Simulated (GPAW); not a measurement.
**Ballistic transport through an In chain with a Zn atom on top of one atom, from relaxation to T(E)**

How well does an In chain with a Zn atom on top of one atom conduct once its atoms have relaxed, and how much do cheaper levels lose?

Method: GPAW LCAO, PAW setups; relaxation of the junction within the symmetry of its start, lead ends held, in the first sound run; inputs show where later runs differ, in GPAW 26.7.0.

## Step 1: The structure

The cell holds 14 atoms: 13 In and 1 Zn. Cell: a = 9.000 Å, b = 9.000 Å, c = 38.350 Å, α = 90.0°, β = 90.0°, γ = 90.0°. Regions: left lead, 6 atoms (6 In); channel, 2 atoms (1 In and 1 Zn); right lead, 6 atoms (6 In). Vacuum lies along a and b. The structure is stacked along c, and the current runs across the ab planes.

## Step 2: Relaxation

Transmission follows bond lengths closely, so the atoms between the held lead ends are relaxed first, within whatever symmetry the start has.

The input, run.py:

```python
import json
from ase import Atoms
from ase.constraints import FixAtoms
from ase.optimize import BFGS
from gpaw import GPAW, FermiDirac

device = Atoms(
    ['In', 'In', 'In', 'In', 'In', 'In', 'In', 'Zn', 'In', 'In', 'In', 'In', 'In', 'In'],
    positions=[
        [4.50000, 4.50000, 1.47500],
        [4.50000, 4.50000, 4.42500],
        [4.50000, 4.50000, 7.37500],
        [4.50000, 4.50000, 10.32500],
        [4.50000, 4.50000, 13.27500],
        [4.50000, 4.50000, 16.22500],
        [4.50000, 4.50000, 19.17500],
        [7.16330, 4.50000, 19.17500],
        [4.50000, 4.50000, 22.12500],
        [4.50000, 4.50000, 25.07500],
        [4.50000, 4.50000, 28.02500],
        [4.50000, 4.50000, 30.97500],
        [4.50000, 4.50000, 33.92500],
        [4.50000, 4.50000, 36.87500]],
    cell=[[9.0, 0.0, 0.0], [0.0, 9.0, 0.0], [0.0, 0.0, 38.35]],
    pbc=True)

device.set_constraint(FixAtoms([0, 1, 2, 3, 4, 9, 10, 11, 12, 13]))
device.calc = GPAW(mode='lcao', basis='dzp', xc='PBE', h=0.18,
                   kpts={'size': (1, 1, 2), 'gamma': True},
                   symmetry={'tolerance': 1e-3, 'extra_ids': [1, 1, 1, 1, 1, 0, 0, 0, 0, 1, 1, 1, 1, 1]},
                   occupations=FermiDirac(0.1), maxiter=250,
                   mixer=dict(beta=0.1, nmaxold=8, weight=100.0),
                   convergence=dict(density=0.0001), txt='relax.txt')
path = []
opt = BFGS(device, maxstep=0.15)
opt.attach(lambda: path.append((device.get_potential_energy(), device.positions.tolist(), device.get_forces().tolist())))
relaxed = bool(opt.run(fmax=0.05, steps=50))
json.dump(dict(relaxed=relaxed, path=path, positions=device.positions.tolist(), moments=device.get_magnetic_moments().tolist(),
               forces=device.get_forces(apply_constraint=False).tolist()), open('result.json', 'w'))
```

Command:

```
$ OMP_NUM_THREADS=1 OPENBLAS_NUM_THREADS=1 python run.py
```

Output:

```text
Step          Energy          fmax
BFGS:    0      -15.907336        0.221146
BFGS:    1      -15.908481        0.226910
BFGS:    2      -15.902656        0.292437
BFGS:    3      -15.917374        0.187001
BFGS:    4      -15.918972        0.085380
BFGS:    5      -15.919691        0.101050
BFGS:    6      -15.920779        0.136201
BFGS:    7      -15.930839        0.178231
BFGS:    8      -15.959582        0.206124
BFGS:    9      -16.067834        0.257048
BFGS:   10      -16.186175        0.256081
BFGS:   11      -16.265415        0.212573
BFGS:   12      -16.283224        0.252312
BFGS:   13      -16.287300        0.188272
BFGS:   14      -16.290708        0.141370
BFGS:   15      -16.293549        0.128685
BFGS:   16      -16.295807        0.126733
BFGS:   17      -16.297764        0.108387
BFGS:   18      -16.299449        0.079116
BFGS:   19      -16.301990        0.057396
BFGS:   20      -16.302821        0.035446
```

Elapsed: 19 min, on 1 thread of Arm Neoverse V1, shared host; peak memory 1.7 GiB.

The steps of the relaxation:

```tsv
step	energy less that of the first step (eV)	largest force (eV/Å)
1	0.0000	0.2211
2	-0.0009	0.2269
3	0.0090	0.2924
4	-0.0067	0.1870
5	-0.0096	0.0854
6	-0.0100	0.1011
7	-0.0110	0.1362
8	-0.0217	0.1782
9	-0.0541	0.2061
10	-0.1774	0.2570
11	-0.3080	0.2561
12	-0.3903	0.2126
13	-0.4042	0.2523
14	-0.4098	0.1883
15	-0.4146	0.1414
16	-0.4179	0.1287
17	-0.4201	0.1267
18	-0.4215	0.1084
19	-0.4224	0.0791
20	-0.4241	0.0574
21	-0.4242	0.0354
```

The atoms that moved most (Å):

```tsv
atom	dx	dy	dz	length
In7	-0.696	0.000	0.000	0.696
In6	0.653	0.000	0.169	0.674
In9	0.653	0.000	-0.169	0.674
Zn8	-0.662	0.000	0.000	0.662
```

The relaxation lowered the energy of the cell by 0.424 eV (energies extrapolated to zero smearing; the optimiser's log prints free energies). The largest force left on a free atom is 0.035 eV/Å.

## Step 3: GPAW, dzp

The script solves lead and junction separately, takes H and S in the orbital basis, and joins semi-infinite leads through their self-energies; the dzp basis is the working standard.

This step: GPAW LCAO, PAW setups; Landauer transmission from Green's functions with principal layers (ASE), zero bias (GPAW 26.7.0).

The input, run.py:

```python
import json
import numpy as np
from ase import Atoms
from ase.transport.calculators import TransportCalculator
from gpaw import GPAW, FermiDirac
from gpaw.lcao.tools import get_lcao_hamiltonian
from scipy.linalg import eigh

# The junction with lead layers at both ends, along the third cell vector
device = Atoms(
    ['In', 'In', 'In', 'In', 'In', 'In', 'In', 'Zn', 'In', 'In', 'In', 'In', 'In', 'In'],
    positions=[
        [4.50000, 4.50000, 1.47500],
        [4.50000, 4.50000, 4.42500],
        [4.50000, 4.50000, 7.37500],
        [4.50000, 4.50000, 10.32500],
        [4.50000, 4.50000, 13.27500],
        [5.15285, 4.50000, 16.39436],
        [3.80433, 4.50000, 19.17500],
        [6.50107, 4.50000, 19.17500],
        [5.15285, 4.50000, 21.95564],
        [4.50000, 4.50000, 25.07500],
        [4.50000, 4.50000, 28.02500],
        [4.50000, 4.50000, 30.97500],
        [4.50000, 4.50000, 33.92500],
        [4.50000, 4.50000, 36.87500]],
    cell=[[9.0, 0.0, 0.0], [0.0, 9.0, 0.0], [0.0, 0.0, 38.35]],
    pbc=True)

# One principal layer of the lead: the first 3 atoms of the device
lead = Atoms(
    ['In', 'In', 'In'],
    positions=[
        [4.50000, 4.50000, 1.47500],
        [4.50000, 4.50000, 4.42500],
        [4.50000, 4.50000, 7.37500]],
    cell=[[9.0, 0.0, 0.0], [0.0, 9.0, 0.0], [0.0, 0.0, 8.85]],
    pbc=True)

settings = dict(mode='lcao', basis='dzp', xc='PBE', h=0.2,
                occupations=FermiDirac(0.1), maxiter=250,
                mixer=dict(beta=0.1, nmaxold=8, weight=100.0),
                convergence=dict(density=0.0001))
energies = np.arange(-2, 2 + 1e-9, 0.025)
eta = 0.0001
n1, n2 = 1, 1
# k and -k transmit alike, so half of the mesh across the current serves
mesh = [(i, j) for i in range(n1) for j in range(n2) if (i, j) <= (-i % n1, -j % n2)]
weights = np.array([1 if (i, j) == (-i % n1, -j % n2) else 2 for i, j in mesh]) / (n1 * n2)

# [... helper functions left out ...]
fermi_lead = ground_state(lead, (1, 1, 13), 'lead.txt')
fermi_device = ground_state(device, (1, 1, 2), 'device.txt')
# [... loop over the mesh left out, but for ...]
        # Shift the lead onto the potential of the device's first layer
        shift = ((H[:, 0, 0] - H0[:, 0, 0]) / S0[0, 0]).real.mean()
# [...]
kT = 8.617333e-5 * 300
bias = [0.1, 0.2, 0.5, 1.0, 1.5, 2.0]
# [... integrals and printing left out ...]
```

Output:

```text
basis functions: device 320, principal layer 69
Fermi level: lead -2.2014 eV, device -2.1455 eV; lead shifted by -0.0087 eV
largest coupling past the next layer 1.88e-06 eV, largest misfit of the first layer 0.031 eV
  E-E_F (eV)   T (one spin)  channels
    -2.000    5.2343e-01    1.0000
    -1.975    1.8105e-05    0.0000
    -1.950    2.7838e-07    0.0000
    -1.925    6.7448e-08    0.0000
    -1.900    2.7310e-08    0.0000
    -1.875    1.4148e-08    0.0000
    -1.850    8.5267e-09    0.0000
    -1.825    5.7123e-09    0.0000
    -1.800    4.1463e-09    0.0000
    -1.775    3.2096e-09    0.0000
    -1.750    2.6222e-09    0.0000
    -1.725    2.2452e-09    0.0000
    -1.700    2.0047e-09    0.0000
    -1.675    1.8604e-09    0.0000
    -1.650    1.7902e-09    0.0000
    -1.625    1.7839e-09    0.0000
[...]
1.825    2.7346e+00    3.0000
     1.850    2.7650e+00    3.0000
     1.875    2.7571e+00    3.0000
     1.900    2.7665e+00    3.0000
     1.925    2.7760e+00    3.0000
     1.950    2.7853e+00    3.0000
     1.975    2.7941e+00    3.0000
     2.000    2.8024e+00    3.0000
conductance at 300 K: 1.9298 G0 a cell; thermopower -6.008 uV/K
current from the zero-bias T(E) at 0.1 V: 14.866 uA
current from the zero-bias T(E) at 0.2 V: 29.203 uA
current from the zero-bias T(E) at 0.5 V: 65.944 uA
current from the zero-bias T(E) at 1.0 V: 122.02 uA
current from the zero-bias T(E) at 1.5 V: 171.03 uA
current from the zero-bias T(E) at 2.0 V: 228.48 uA
```

The job ended after 85 s (1 thread; peak memory 1.3 GiB).

This step gave:

```yaml
conductance: 1.930 G₀
largest_coupling_past_the_next_principal_layer: 1.88e-6 eV
largest_misfit_of_the_first_principal_layer: 0.03062 eV
shift_that_aligns_the_lead: -0.008720 eV
basis_functions_of_the_junction: 320
basis_functions_of_a_principal_layer: 69
transmission_at_the_fermi_level_one_spin: 1.959
open_channels_of_the_lead_at_the_fermi_level_one_spin: 3
```

One spin. Transmission, zone mean against energy, zero at the Fermi level:

energy (eV), transmission, zone mean and a bar:
```
   -2.000       0.52 ######
   -1.900       0.00 
   -1.800       0.00 
   -1.700       0.00 
   -1.600       0.00 
   -1.500       0.00 
   -1.400       0.00 
   -1.300       0.00 
   -1.200       0.67 #######
   -1.100       0.78 ########
   -1.000       0.82 #########
   -0.900       0.85 #########
   -0.800       0.87 #########
   -0.700       0.89 ##########
   -0.600       0.91 ##########
   -0.500       0.94 ##########
   -0.400       0.96 ##########
   -0.300       0.99 ###########
   -0.200       0.79 ########
   -0.100       1.66 ##################
    0.000       1.96 #####################
    0.100       1.99 #####################
    0.200       1.99 #####################
    0.300       1.97 #####################
    0.400       1.95 #####################
    0.500       1.80 ###################
    0.600       1.38 ###############
    0.700       1.71 ##################
    0.800       1.99 #####################
    0.900       2.17 #######################
    1.000       2.31 #########################
    1.100       2.42 ##########################
    1.200       2.49 ###########################
    1.300       2.54 ###########################
    1.400       2.58 ############################
    1.500       2.62 ############################
    1.600       2.65 ############################
    1.700       2.69 #############################
    1.800       2.73 #############################
    1.900       2.77 ##############################
    2.000       2.80 ##############################
```

Crossings of the lead's bands, unfolded to its shortest repeat. Open channels, zone mean against energy, zero at the Fermi level:

```tsv
energy (eV)	open channels, zone mean
-2.000	1
-1.800	0
-1.600	0
-1.400	0
-1.200	1
-1.000	1
-0.800	1
-0.600	1
-0.400	1
-0.200	1
0.000	3
0.200	3
0.400	3
0.600	3
0.800	3
1.000	3
1.200	3
1.400	3
1.600	3
1.800	3
2.000	3
```

Not self-consistent under bias; the bias window is split evenly. Table of current through one cell, from the zero-bias transmission by bias:

```tsv
bias (V)	current through one cell, from the zero-bias transmission (μA)
0.100	14.9
0.200	29.2
0.500	65.9
1.000	122
1.500	171
2.000	228
```

Transmission of the three most open eigenchannels against energy, zero at the Fermi level:

```tsv
energy (eV)	channel 1	channel 2	channel 3
-2.000	0.523	0	0
-1.900	2.7e-8	0	0
-1.800	4.1e-9	0	0
-1.700	2.0e-9	0	0
-1.600	1.8e-9	0	0
-1.500	3.0e-9	0	0
-1.400	1.1e-8	0	0
-1.300	4.7e-7	0	0
-1.200	0.672	0	0
-1.100	0.780	0	0
-1.000	0.822	0	0
-0.900	0.849	0	0
-0.800	0.871	0	0
-0.700	0.892	0	0
-0.600	0.913	0	0
-0.500	0.937	0	0
-0.400	0.965	0	0
-0.300	0.995	0	0
-0.200	0.791	6.3e-7	3.1e-8
-0.100	0.712	0.585	0.368
0.000	0.827	0.628	0.505
0.100	0.840	0.615	0.540
0.200	0.811	0.710	0.467
0.300	0.771	0.767	0.435
0.400	0.759	0.744	0.444
0.500	0.749	0.579	0.475
0.600	0.819	0.533	0.0265
0.700	0.908	0.615	0.184
0.800	0.946	0.714	0.333
0.900	0.958	0.815	0.402
1.000	0.962	0.900	0.451
1.100	0.962	0.958	0.496
1.200	0.989	0.961	0.541
1.300	0.998	0.959	0.587
1.400	0.993	0.958	0.635
1.500	0.978	0.957	0.684
1.600	0.959	0.957	0.736
1.700	0.959	0.940	0.788
1.800	0.965	0.924	0.836
1.900	0.977	0.918	0.872
2.000	0.992	0.918	0.892
```

Couplings past the next layer reach 1.9e-6 eV, small enough to drop; the matrix elements of the cell's first layer differ from the bulk lead's by up to 0.031 eV. That layer keeps its own values in the calculation, and only beyond it is the lead taken as perfect. The Fermi levels of lead and junction count from different zeros of potential, one for each periodic cell; with both set to zero, the small remaining shift is what aligns them. By hand: G = 1.930 × 77.48 μS = 150 μS, a resistance of 6.69 kΩ; at 0.1 V a linear junction would pass 15.0 μA, and the integral over the bias window gives 14.9 μA.

## Step 4: Single-zeta polarised basis

One radial function a shell plus polarisation makes the matrices smaller; the question is what that costs.

run.py: that of step 3 with these lines changed.

```diff
@@ -39,3 +39,3 @@
 
-settings = dict(mode='lcao', basis='dzp', xc='PBE', h=0.2,
+settings = dict(mode='lcao', basis='szp(dzp)', xc='PBE', h=0.2,
                 occupations=FermiDirac(0.1), maxiter=250,
```

Output:

```text
basis functions: device 194, principal layer 42
Fermi level: lead -2.3506 eV, device -2.2858 eV; lead shifted by -0.0076 eV
largest coupling past the next layer 1.86e-06 eV, largest misfit of the first layer 0.029 eV
  E-E_F (eV)   T (one spin)  channels
    -2.000    1.1509e-08    0.0000
    -1.975    6.5427e-09    0.0000
    -1.950    4.1392e-09    0.0000
    -1.925    2.8365e-09    0.0000
    -1.900    2.0704e-09    0.0000
    -1.875    1.5918e-09    0.0000
    -1.850    1.2790e-09    0.0000
    -1.825    1.0680e-09    0.0000
    -1.800    9.2297e-10    0.0000
    -1.775    8.2295e-10    0.0000
    -1.750    7.5529e-10    0.0000
    -1.725    7.1234e-10    0.0000
    -1.700    6.8952e-10    0.0000
    -1.675    6.8449e-10    0.0000
    -1.650    6.9658e-10    0.0000
    -1.625    7.2666e-10    0.0000
[...]
1.825    2.7412e+00    3.0000
     1.850    2.7601e+00    3.0000
     1.875    2.7627e+00    3.0000
     1.900    2.7716e+00    3.0000
     1.925    2.7805e+00    3.0000
     1.950    2.7889e+00    3.0000
     1.975    2.7968e+00    3.0000
     2.000    2.8041e+00    3.0000
conductance at 300 K: 1.9285 G0 a cell; thermopower -6.464 uV/K
current from the zero-bias T(E) at 0.1 V: 14.852 uA
current from the zero-bias T(E) at 0.2 V: 29.135 uA
current from the zero-bias T(E) at 0.5 V: 65.343 uA
current from the zero-bias T(E) at 1.0 V: 122.05 uA
current from the zero-bias T(E) at 1.5 V: 172.03 uA
current from the zero-bias T(E) at 2.0 V: 228.11 uA
```

The job ended after 64 s (1 thread; peak memory 1.3 GiB).

Numbers from this step:

```
conductance                                    : 1.929 G₀
largest coupling past the next principal layer : 1.86e-6 eV
largest misfit of the first principal layer    : 0.02899 eV
shift that aligns the lead                     : -0.007571 eV
basis functions of the junction                : 194
basis functions of a principal layer           : 42
```

One spin. The transmission, zone mean by energy, zero at the Fermi level:

```tsv
energy (eV)	transmission, zone mean
-2.000	1.2e-8
-1.800	9.2e-10
-1.600	7.8e-10
-1.400	4.1e-9
-1.200	0.575
-1.000	0.841
-0.800	0.893
-0.600	0.932
-0.400	0.976
-0.275	0.999
-0.200	0.826
0.000	1.96
0.100	2.00
0.200	1.99
0.400	1.96
0.600	1.69
0.800	1.86
1.000	2.28
1.200	2.48
1.400	2.59
1.600	2.66
1.800	2.73
2.000	2.80
```

Crossings of the lead's bands, unfolded to its shortest repeat. Open channels, zone mean against energy, zero at the Fermi level:

energy (eV), open channels, zone mean and a bar:
```
   -1.400       0.00 
   -1.200       1.00 ##########
   -1.000       1.00 ##########
   -0.800       1.00 ##########
   -0.600       1.00 ##########
   -0.400       1.00 ##########
   -0.200       1.00 ##########
    0.000       3.00 ##############################
    0.200       3.00 ##############################
    0.400       3.00 ##############################
    0.600       3.00 ##############################
    0.800       3.00 ##############################
    1.000       3.00 ##############################
    1.200       3.00 ##############################
    1.400       3.00 ##############################
    1.600       3.00 ##############################
    1.800       3.00 ##############################
    2.000       3.00 ##############################
```

Not self-consistent under bias; the bias window is split evenly. Table of current through one cell, from the zero-bias transmission by bias:

```tsv
bias (V)	current through one cell, from the zero-bias transmission (μA)
0.100	14.9
0.200	29.1
0.500	65.3
1.000	122
1.500	172
2.000	228
```

The transmission of the three most open eigenchannels by energy, zero at the Fermi level:

```tsv
energy (eV)	channel 1	channel 2	channel 3
-1.300	4.5e-8	0	0
-1.200	0.575	0	0
-1.100	0.785	0	0
-1.000	0.841	0	0
-0.900	0.871	0	0
-0.800	0.893	0	0
-0.700	0.913	0	0
-0.600	0.932	0	0
-0.500	0.953	0	0
-0.400	0.976	0	0
-0.300	0.997	0	0
-0.200	0.826	9.2e-8	9.6e-9
-0.100	0.698	0.574	0.380
0.000	0.816	0.615	0.529
0.100	0.827	0.646	0.528
0.200	0.792	0.746	0.454
0.300	0.810	0.741	0.420
0.400	0.830	0.698	0.428
0.500	0.775	0.677	0.460
0.600	0.706	0.521	0.461
0.700	0.809	0.606	0.00849
0.800	0.902	0.707	0.249
0.900	0.938	0.809	0.368
1.000	0.951	0.896	0.435
1.100	0.956	0.955	0.488
1.200	0.988	0.957	0.537
1.300	0.998	0.957	0.586
1.400	0.993	0.957	0.636
1.500	0.977	0.957	0.688
1.600	0.958	0.958	0.741
1.700	0.961	0.938	0.794
1.800	0.969	0.921	0.842
1.900	0.981	0.913	0.877
2.000	0.995	0.911	0.898
```

The conductance equals that of the dzp run to 0.2 %.

## Step 5: GPAW, sz: basis = "sz(dzp)"

One function for each valence shell of the setup, as for a first survey of a large system.

run.py: that of step 4 with these lines changed.

```diff
@@ -39,3 +39,3 @@
 
-settings = dict(mode='lcao', basis='szp(dzp)', xc='PBE', h=0.2,
+settings = dict(mode='lcao', basis='sz(dzp)', xc='PBE', h=0.2,
                 occupations=FermiDirac(0.1), maxiter=250,
```

Output:

```text
basis functions: device 126, principal layer 27
Fermi level: lead -2.2681 eV, device -2.2231 eV; lead shifted by -0.0209 eV
largest coupling past the next layer 1.93e-06 eV, largest misfit of the first layer 0.032 eV
  E-E_F (eV)   T (one spin)  channels
    -2.000    7.7536e-01    1.0000
    -1.975    7.4272e-01    1.0000
    -1.950    6.9763e-01    1.0000
[...]
1.975    2.7667e+00    3.0000
     2.000    2.7767e+00    3.0000
conductance at 300 K: 1.9521 G0 a cell; thermopower -4 uV/K
current from the zero-bias T(E) at 0.1 V: 15.04 uA
current from the zero-bias T(E) at 0.2 V: 29.561 uA
current from the zero-bias T(E) at 0.5 V: 66.968 uA
current from the zero-bias T(E) at 1.0 V: 123.11 uA
current from the zero-bias T(E) at 1.5 V: 173.57 uA
current from the zero-bias T(E) at 2.0 V: 228.23 uA
```

It took 37 s on 1 thread; peak memory 1.2 GiB.

Numbers from this step:

```yaml
conductance: 1.952 G₀
largest_coupling_past_the_next_principal_layer: 1.93e-6 eV
largest_misfit_of_the_first_principal_layer: 0.03195 eV
shift_that_aligns_the_lead: -0.02087 eV
basis_functions_of_the_junction: 126
basis_functions_of_a_principal_layer: 27
transmission_at_the_fermi_level_one_spin: 1.981
```

The conductance, 1.95 G₀, lies 1.2 % above that of the dzp run.

[end of part 1 of 2]

[Logs are printed without paths, hosts, clocks, repeated set-up lines and the standing remarks that a program may print on its own settings, such as how far it seeks lower states.]

[Hosts, paths, dates, database ids (printed as entryN), source tags and the programs' standing remarks are cut or masked in the printed files.]
